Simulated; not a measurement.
## Cd(1−x)Hg(x)Te (zinc blende start): ordered cells across the composition range

Aim: how do volume and zone-centre modes change with x in Cd(1−x)Hg(x)Te (zinc blende start)?

Program: an electronic-structure code. Level of theory: DFT LDA, scalar-relativistic, plane waves, PAW; PAW set soft_1. Results are calculated unless marked as measured.

Report form: the programs' logs are mostly left out.

## Step 1: Starting point

The structure is cubic, space group F-43m (No. 216). The conventional cell has a = 6.480 Å, b = 6.480 Å, c = 6.480 Å, α = 90.00°, β = 90.00°, γ = 90.00°. Nearest to Cd lie 4 Te at 2.81 Å. Nearest to Te lie 4 Cd at 2.81 Å. Farther neighbours and most contacts between anions are not listed.

## Step 2: First relaxation: x = 0

The cell for x = 0 and its atoms are relaxed from a typed start.

input.yaml

```yaml
crystal:
  lattice:
    - [6.48, 0.0, 0.0]
    - [0.0, 6.48, 0.0]
    - [0.0, 0.0, 6.48]
  atoms:
    - { symbol: Cd, position: [0.0, 0.0, 0.0] }
    - { symbol: Cd, position: [0.5, 0.5, 0.0] }
    - { symbol: Cd, position: [0.5, 0.0, 0.5] }
    - { symbol: Cd, position: [0.0, 0.5, 0.5] }
    - { symbol: Te, position: [0.25, 0.25, 0.25] }
    - { symbol: Te, position: [0.75, 0.75, 0.25] }
    - { symbol: Te, position: [0.75, 0.25, 0.75] }
    - { symbol: Te, position: [0.25, 0.75, 0.75] }
kpoints:
  mp_grid: { grid: [6, 6, 6], shift: [0.5, 0.5, 0.5] }
hamiltonian:
  xc: lda
  pseudopotentials: { kind: paw, paw: { folder: soft_1 }, xc_functional: pbe }
scf:
  occupations: { method: gaussian, width: 0.02 }
output:
  forces: true
  stress: true
  eigenvalues: true
relax:
  adjacent_minimum: "off"
  f_tol: 0.004
  max_steps: 80
  cell: { stress_tol: 0.04 }
```

Run with:

```sh
dft run input.yaml --threads 4 --pin off --max-ram 16384MiB --backend cpu --events-out ev --progress --plain --runs-dir out
```

The job ended after 32 s (4 threads of Arm Neoverse V2, shared host; peak memory 0.77 GiB; 2.1 min of CPU time).

Relaxation path:

```csv
step,energy less that of the first step (eV),largest force component (eV/Å),pressure (GPa),volume (Å³)
1,0.0000,0.0000,-1.41,272.10
2,-0.0124,0.0000,1.38,256.02
3,-0.0413,0.0000,-0.08,263.74
4,-0.0415,0.0000,0.00,263.28
5*,-0.0400,0.0000,0.00,263.28
```

Relaxation steps marked * repeat the geometry before them on a plane-wave basis chosen anew for their cell, so energy and pressure can jump there.

Forces are held to the 96 operations that the run works with; a distortion that breaks them can't arise in this run.

```csv
"conventional cell, symmetrised",before,after,change
a (Å),6.480,6.409,-1.1 %
b (Å),6.480,6.409,-1.1 %
c (Å),6.480,6.409,-1.1 %
volume (Å³/atom),34.01,32.91,-3.2 %
```

The relaxed structure:

```cif
data_structure
_symmetry_space_group_name_H-M 'P 1'
_symmetry_Int_Tables_number 1
_cell_length_a 6.4093
_cell_length_b 6.4093
_cell_length_c 6.4093
_cell_angle_alpha 90.000
_cell_angle_beta 90.000
_cell_angle_gamma 90.000
_cell_volume 263.28
loop_
_atom_site_label
_atom_site_type_symbol
_atom_site_fract_x
_atom_site_fract_y
_atom_site_fract_z
_atom_site_occupancy
Cd1 Cd 0.00000 0.00000 0.00000 1
Cd2 Cd 0.50000 0.50000 0.00000 1
Cd3 Cd 0.50000 0.00000 0.50000 1
Cd4 Cd 0.00000 0.50000 0.50000 1
Te5 Te 0.25000 0.25000 0.25000 1
Te6 Te 0.75000 0.75000 0.25000 1
Te7 Te 0.75000 0.25000 0.75000 1
Te8 Te 0.25000 0.75000 0.75000 1
```

This step gave:

```yaml
pressure: -0.002756 GPa
gap_on_the_k_mesh: 1.311 eV
volume_per_atom: 32.91 Å³
```

The relaxation ends at 32.91 Å³/atom.

## Step 3: A member of the series: x = 0

The relaxation for x = 0 is finished with tight tolerances.

input.yaml, the sections that differ from step 2:

```yaml
crystal:
  lattice:
    - [6.4092674281, 0.0, 0.0]
    - [0.0, 6.4092674281, 0.0]
    - [0.0, 0.0, 6.4092674281]
  atoms:
    - { symbol: Cd, position: [0.0, 0.0, 0.0] }
    - { symbol: Cd, position: [0.5, 0.5, 0.0] }
    - { symbol: Cd, position: [0.5, 0.0, 0.5] }
    - { symbol: Cd, position: [0.0, 0.5, 0.5] }
    - { symbol: Te, position: [0.25, 0.25, 0.25] }
    - { symbol: Te, position: [0.75, 0.75, 0.25] }
    - { symbol: Te, position: [0.75, 0.25, 0.75] }
    - { symbol: Te, position: [0.25, 0.75, 0.75] }
scf:
  occupations: { method: fixed }
relax:
  adjacent_minimum: "off"
  f_tol: 0.001
  max_steps: 60
  cell: { stress_tol: 0.01 }
# kpoints, hamiltonian, output: as in step 2
```

Elapsed: 15 s, on 4 threads; peak memory 0.75 GiB.

Little changed from the start: no atom moved by 0.005 Å and no cell edge by 0.1 %.

The forces vanish by symmetry.

## Step 4: Zone-centre modes of the member: x = 0

The zone-centre modes follow for x = 0. This cell is a multiple of the primitive cell of the parent lattice, whose zone-edge modes fold onto its centre.

input.yaml, as its differences from that of step 3:

```diff
@@ -22,9 +22,4 @@
 output:
-  forces: true
-  stress: true
   eigenvalues: true
-relax:
-  adjacent_minimum: "off"
-  f_tol: 0.001
-  max_steps: 60
-  cell: { stress_tol: 0.01 }
+phonons:
+  method: dfpt
```

The job ended after 2.7 min (4 threads; peak memory 3.6 GiB; 11 min of CPU time).

This step gave:

```yaml
sum_rule_residual_before_enforcement: 9.42e-5 eV/Å²
highest_mode_at_the_zone_centre_of_this_cell_no_lo_to_term: 154.5 cm⁻¹
lowest_mode_at_the_zone_centre_of_this_cell_translations_apart: 35.24 cm⁻¹
```

Without the LO-TO term. Patterns of degenerate modes are one choice out of their space. The modes at Γ (shares of kinetic energy by element, %):

```csv
mode,frequency (cm⁻¹),Cd %,Te %
1,0.0,47,53
2,0.0,47,53
3,0.0,47,53
4,35.2,60,40
5,35.2,60,40
6,35.2,60,40
7,35.2,60,40
8,35.2,60,40
9,35.2,60,40
10,132.3,100,0
11,132.3,100,0
12,132.3,100,0
13,132.8,0,100
14,132.8,0,100
15,132.8,0,100
16,148.0,53,47
17,148.0,53,47
18,148.0,53,47
19,154.5,40,60
20,154.5,40,60
21,154.5,40,60
22,154.5,40,60
23,154.5,40,60
24,154.5,40,60
```

Displacements in mode 5 (35.2 cm⁻¹), the largest set to 1:
```
Cd1  0.00 -0.02 -0.97
Cd2 -0.23 -1.00  0.97
Cd3  0.23  0.02 -0.06
Cd4  0.00  1.00  0.06
Te5 -0.79 -0.45  0.47
Te6  0.00  0.26 -0.47
Te7  0.00  0.45 -0.29
Te8  0.79 -0.26  0.29
```

Displacements in mode 18 (148.0 cm⁻¹), the largest set to 1:
```
Cd1  0.01  0.68  1.00
Cd2  0.01  0.68  1.00
Cd3  0.01  0.68  1.00
Cd4  0.01  0.68  1.00
Te5  0.00 -0.59 -0.88
Te6  0.00 -0.59 -0.88
Te7  0.00 -0.59 -0.88
Te8  0.00 -0.59 -0.88
```

Without the field, and with the three translations set apart, the lowest mode of the cell is real, 35.2 cm⁻¹, and the highest lies at 154.5 cm⁻¹.

## Step 5: First relaxation: x = 1

The cell for x = 1 and its atoms are relaxed from a typed start.

System of this step: HgTe. The structure is cubic, space group F-43m (No. 216). Conventional cell: a = 6.460 Å, b = 6.460 Å, c = 6.460 Å, α = 90.00°, β = 90.00°, γ = 90.00°. Nearest to Te lie 4 Hg at 2.80 Å. Nearest to Hg lie 4 Te at 2.80 Å. Farther neighbours and most contacts between anions are not listed.

input.yaml

```yaml
crystal:
  lattice:
    - [6.46, 0.0, 0.0]
    - [0.0, 6.46, 0.0]
    - [0.0, 0.0, 6.46]
  atoms:
    - { symbol: Te, position: [0.25, 0.25, 0.25] }
    - { symbol: Te, position: [0.75, 0.75, 0.25] }
    - { symbol: Te, position: [0.75, 0.25, 0.75] }
    - { symbol: Te, position: [0.25, 0.75, 0.75] }
    - { symbol: Hg, position: [0.0, 0.0, 0.0] }
    - { symbol: Hg, position: [0.5, 0.5, 0.0] }
    - { symbol: Hg, position: [0.5, 0.0, 0.5] }
    - { symbol: Hg, position: [0.0, 0.5, 0.5] }
kpoints:
  mp_grid: { grid: [6, 6, 6], shift: [0.5, 0.5, 0.5] }
hamiltonian:
  xc: lda
  pseudopotentials: { kind: paw, paw: { folder: soft_1 }, xc_functional: pbe }
scf:
  occupations: { method: gaussian, width: 0.02 }
output:
  forces: true
  stress: true
  eigenvalues: true
relax:
  adjacent_minimum: "off"
  f_tol: 0.004
  max_steps: 80
  cell: { stress_tol: 0.04 }
```

Elapsed: 25 s, on 4 threads; peak memory 0.77 GiB.

Relaxation path:

```csv
step,energy less that of the first step (eV),largest force component (eV/Å),pressure (GPa),volume (Å³)
1,0.0000,0.0000,-0.54,269.59
2,-0.0016,0.0000,0.56,263.38
3,-0.0061,0.0000,-0.01,266.50
4*,-0.0054,0.0000,-0.01,266.50
```

Relaxation steps marked * repeat the geometry before them on a plane-wave basis chosen anew for their cell, so energy and pressure can jump there.

Forces are held to the 96 operations that the run works with; a distortion that breaks them can't arise in this run.

```csv
"conventional cell, symmetrised",before,after,change
a (Å),6.460,6.435,-0.4 %
b (Å),6.460,6.435,-0.4 %
c (Å),6.460,6.435,-0.4 %
volume (Å³/atom),33.70,33.31,-1.1 %
```

The relaxation ends at 33.31 Å³/atom.

## Step 6: Relaxation of a member: x = 1

The relaxation for x = 1 is finished with tight tolerances.

input.yaml, the sections that differ from step 5:

```yaml
crystal:
  lattice:
    - [6.435252775, 0.0, 0.0]
    - [0.0, 6.435252775, 0.0]
    - [0.0, 0.0, 6.435252775]
  atoms:
    - { symbol: Te, position: [0.25, 0.25, 0.25] }
    - { symbol: Te, position: [0.75, 0.75, 0.25] }
    - { symbol: Te, position: [0.75, 0.25, 0.75] }
    - { symbol: Te, position: [0.25, 0.75, 0.75] }
    - { symbol: Hg, position: [0.0, 0.0, 0.0] }
    - { symbol: Hg, position: [0.5, 0.5, 0.0] }
    - { symbol: Hg, position: [0.5, 0.0, 0.5] }
    - { symbol: Hg, position: [0.0, 0.5, 0.5] }
scf:
  occupations: { method: fixed }
relax:
  adjacent_minimum: "off"
  f_tol: 0.001
  max_steps: 60
  cell: { stress_tol: 0.01 }
# kpoints, hamiltonian, output: as in step 5
```

It took 26 s on 4 threads; peak memory 0.76 GiB; 1.7 min of CPU time.

Little changed from the start: no atom moved by 0.005 Å and no cell edge by 0.1 %.

The forces vanish by symmetry.

## Step 7: Zone-centre modes of the member: x = 1

The zone-centre modes follow for x = 1. This cell is a multiple of the primitive cell of the parent lattice, whose zone-edge modes fold onto its centre.

input.yaml, the sections that differ from step 6:

```yaml
crystal:
  lattice:
    - [6.4346478172, 0.0, 0.0]
    - [0.0, 6.4346478172, 0.0]
    - [0.0, 0.0, 6.4346478172]
  atoms:
    - { symbol: Te, position: [0.25, 0.25, 0.25] }
    - { symbol: Te, position: [0.75, 0.75, 0.25] }
    - { symbol: Te, position: [0.75, 0.25, 0.75] }
    - { symbol: Te, position: [0.25, 0.75, 0.75] }
    - { symbol: Hg, position: [0.0, 0.0, 0.0] }
    - { symbol: Hg, position: [0.5, 0.5, 0.0] }
    - { symbol: Hg, position: [0.5, 0.0, 0.5] }
    - { symbol: Hg, position: [0.0, 0.5, 0.5] }
output:
  eigenvalues: true
phonons:
  method: dfpt
# kpoints, hamiltonian, scf: as in step 6
# relax: removed
```

It took 2.7 min on 4 threads; peak memory 3.6 GiB.

Without the LO-TO term. Patterns of degenerate modes are one choice out of their space. The modes at Γ (shares of kinetic energy by element, %):

```csv
mode,frequency (cm⁻¹),Te %,Hg %
1,0.0,39,61
2,0.0,39,61
3,0.0,39,61
4,19.9,23,77
5,19.9,23,77
6,19.9,23,77
7,19.9,23,77
8,19.9,23,77
9,19.9,23,77
10,93.2,0,100
11,93.2,0,100
12,93.2,0,100
13,115.4,61,39
14,115.4,61,39
15,115.4,61,39
16,132.8,100,0
17,132.8,100,0
18,132.8,100,0
19,138.9,77,23
20,138.9,77,23
21,138.9,77,23
22,138.9,77,23
23,138.9,77,23
24,138.9,77,23
```

Displacements in mode 9 (19.9 cm⁻¹), the largest set to 1:
```
Te1 -0.78  0.26  0.18
Te2  0.05  0.59 -0.18
Te3 -0.05 -0.26  0.34
Te4  0.78 -0.59 -0.34
Hg5  1.00 -0.65 -0.84
Hg6  0.25 -0.41  0.84
Hg7 -0.25  0.65 -0.36
Hg8 -1.00  0.41  0.36
```

Displacements in mode 19 (138.9 cm⁻¹), the largest set to 1:
```
Te1 -0.04 -0.36  0.18
Te2 -0.90  0.10 -0.18
Te3  0.90  0.36  1.00
Te4  0.04 -0.10 -1.00
Hg5 -0.20  0.39 -0.09
Hg6  0.31  0.03  0.09
Hg7 -0.31 -0.39 -0.29
Hg8  0.20 -0.03  0.29
```

Without the field, and with the three translations set apart, the lowest mode of the cell is real, 19.9 cm⁻¹, and the highest lies at 138.9 cm⁻¹.

## Step 8: First relaxation: x = 0.5

The cell for x = 0.5 and its atoms are relaxed from a typed start.

System of this step: CdHgTe2. It takes space group P-4m2 (No. 115, tetragonal). The conventional cell has a = 4.575 Å, b = 4.575 Å, c = 6.470 Å, α = 90.00°, β = 90.00°, γ = 90.00°. Nearest to Cd lie 4 Te at 2.80 Å. Nearest to Te lie 2 Hg at 2.80 Å and 2 Cd at 2.80 Å. Nearest to Hg lie 4 Te at 2.80 Å. Farther neighbours and most contacts between anions are not listed.

input.yaml

```yaml
crystal:
  lattice:
    - [6.47, 0.0, 0.0]
    - [0.0, 6.47, 0.0]
    - [0.0, 0.0, 6.47]
  atoms:
    - { symbol: Cd, position: [0.5, 0.0, 0.5] }
    - { symbol: Cd, position: [0.0, 0.5, 0.5] }
    - { symbol: Te, position: [0.25, 0.25, 0.25] }
    - { symbol: Te, position: [0.75, 0.75, 0.25] }
    - { symbol: Te, position: [0.75, 0.25, 0.75] }
    - { symbol: Te, position: [0.25, 0.75, 0.75] }
    - { symbol: Hg, position: [0.0, 0.0, 0.0] }
    - { symbol: Hg, position: [0.5, 0.5, 0.0] }
kpoints:
  mp_grid: { grid: [6, 6, 6], shift: [0.5, 0.5, 0.5] }
hamiltonian:
  xc: lda
  pseudopotentials: { kind: paw, paw: { folder: soft_1 }, xc_functional: pbe }
scf:
  occupations: { method: gaussian, width: 0.02 }
output:
  forces: true
  stress: true
  eigenvalues: true
relax:
  adjacent_minimum: "off"
  f_tol: 0.004
  max_steps: 80
  cell: { stress_tol: 0.04 }
```

Run time: 58 s. Hardware: 4 threads; peak memory 0.88 GiB.

Step by step:

```csv
step,energy less that of the first step (eV),largest force component (eV/Å),pressure (GPa),volume (Å³)
1,0.0000,0.0662,-0.98,270.84
2,-0.0044,0.1016,0.97,259.66
3,-0.0211,0.0113,-0.03,265.06
4,-0.0212,0.0021,-0.01,264.89
5*,-0.0200,0.0021,-0.01,264.89
```

Relaxation steps marked * repeat the geometry before them on a plane-wave basis chosen anew for their cell, so energy and pressure can jump there.

Forces are held to the 16 operations that the run works with; a distortion that breaks them can't arise in this run.

```csv
cell as run,before,after,change
a (Å),6.470,6.425,-0.7 %
b (Å),6.470,6.425,-0.7 %
c (Å),6.470,6.416,-0.8 %
volume (Å³/atom),33.86,33.11,-2.2 %
```

The relaxation ends at 33.11 Å³/atom.

## Step 9: Relaxation of a member: x = 0.5

The relaxation for x = 0.5 is finished with tight tolerances.

input.yaml, the sections that differ from step 8:

```yaml
crystal:
  lattice:
    - [6.4254618398, 0.0, 0.0]
    - [0.0, 6.4254618398, 0.0]
    - [0.0, 0.0, 6.4159640188]
  atoms:
    - { symbol: Cd, position: [0.5, 0.0, 0.5] }
    - { symbol: Cd, position: [0.0, 0.5, 0.5] }
    - { symbol: Te, position: [0.25, 0.25, 0.2514976364] }
    - { symbol: Te, position: [0.75, 0.75, 0.2514976364] }
    - { symbol: Te, position: [0.75, 0.25, 0.7485023636] }
    - { symbol: Te, position: [0.25, 0.75, 0.7485023636] }
    - { symbol: Hg, position: [0.0, 0.0, 0.0] }
    - { symbol: Hg, position: [0.5, 0.5, 0.0] }
scf:
  occupations: { method: fixed }
relax:
  adjacent_minimum: "off"
  f_tol: 0.001
  max_steps: 60
  cell: { stress_tol: 0.01 }
# kpoints, hamiltonian, output: as in step 8
```

The job ended after 52 s (4 threads; peak memory 0.87 GiB).

Little changed from the start: no atom moved by 0.005 Å and no cell edge by 0.1 %.

The largest force component left is 0.24 meV/Å.

## Step 10: Modes of this member: x = 0.5

The zone-centre modes follow for x = 0.5. This cell is a multiple of the primitive cell of the parent lattice, whose zone-edge modes fold onto its centre.

input.yaml, the sections that differ from step 9:

```yaml
crystal:
  lattice:
    - [6.4253989973, 0.0, 0.0]
    - [0.0, 6.4253989973, 0.0]
    - [0.0, 0.0, 6.4154128151]
  atoms:
    - { symbol: Cd, position: [0.5, 0.0, 0.5] }
    - { symbol: Cd, position: [0.0, 0.5, 0.5] }
    - { symbol: Te, position: [0.25, 0.25, 0.2514635225] }
    - { symbol: Te, position: [0.75, 0.75, 0.2514635225] }
    - { symbol: Te, position: [0.75, 0.25, 0.7485364775] }
    - { symbol: Te, position: [0.25, 0.75, 0.7485364775] }
    - { symbol: Hg, position: [0.0, 0.0, 0.0] }
    - { symbol: Hg, position: [0.5, 0.5, 0.0] }
output:
  eigenvalues: true
phonons:
  method: dfpt
# kpoints, hamiltonian, scf: as in step 9
# relax: removed
```

The job ended after 9.9 min (4 threads; peak memory 5.8 GiB; 39 min of CPU time).

Without the LO-TO term. Patterns of degenerate modes are one choice out of their space. Modes at Γ, with each element's share of the kinetic energy:

```csv
mode,frequency (cm⁻¹),Cd %,Te %,Hg %
1,0.0,20,45,35
2,0.0,20,45,35
3,0.0,20,45,35
4,19.4,0,24,76
5,26.3,32,32,36
6,26.3,32,32,36
7,26.8,22,29,49
8,26.8,22,29,49
9,35.0,61,39,0
10,103.9,18,18,64
11,110.0,38,13,49
12,110.0,38,13,49
13,126.6,7,65,28
14,126.6,7,65,28
15,132.7,0,100,0
16,132.8,0,100,0
17,132.9,0,100,0
18,138.7,0,76,24
19,140.3,62,37,1
20,150.2,40,58,3
21,150.2,40,58,3
22,153.6,42,57,1
23,153.6,42,57,1
24,154.6,39,61,0
```

Without the field, and with the three translations set apart, the lowest mode of the cell is real, 19.4 cm⁻¹, and the highest lies at 154.6 cm⁻¹.

## Step 11: All members side by side

The members are set side by side, also those not shown above.

One ordering for each x; the mixing energy is counted from the straight line between the two end members. Cells along the composition range:

```csv
x,space group,mixing energy (meV/atom),volume (Å³/atom),first cell vector (Å),third cell vector (Å)
0,F-43m,0,32.91,6.409,6.409
0.25,P-43m,2.89,33.01,6.416,6.416
0.5,P-4m2,3.98,33.11,6.425,6.415
0.75,P-43m,3.08,33.2,6.428,6.428
1,F-43m,0,33.3,6.435,6.435
```

Levels at the zone centre of the cell, translations apart; modes folded in from the zone edge are among them, so a column need not follow one mode. Zone-centre values along the composition range:

```csv
x,lowest level (cm⁻¹),highest level (cm⁻¹)
0,35.24,154.5
0.25,26.55,154.7
0.5,19.45,154.6
0.75,19.67,151.4
1,19.86,138.9
```

## Step 12: Outcome

```yaml
members: 5
highest_level_no_lo_to_term_x_0: 154.5 cm⁻¹
highest_level_no_lo_to_term_x_1: 138.9 cm⁻¹
```

The volume departs from the straight line between the end members by at most -0.00 %, at x = 0.25. The mixing energy is largest in size at x = 0.5, +4.0 meV/atom, so these ordered cells lie above the separated end members at zero temperature. A cell of 8 atoms repeats one ordering, while a real alloy is disordered, so its lines broaden and gaps and mixing energies differ. These are harmonic frequencies at zero temperature: anharmonic shifts, linewidths and thermal expansion are left out. Spin-orbit coupling is left out, which can matter for the heavy elements here. The PAW files were made for PBE; the program adapts parts of them to the functional of the run, but their partial waves stay those of PBE, an approximation that was not tested in this session. The k mesh is shifted off Γ, so the gap on the mesh misses a band edge that lies there.

[Logs are printed without paths, hosts, clocks, repeated set-up lines and the standing remarks that a program may print on its own settings, such as how far it seeks lower states.]

[Hosts, paths, dates, database ids (printed as entryN), source tags and the programs' standing remarks are cut or masked in the printed files.]
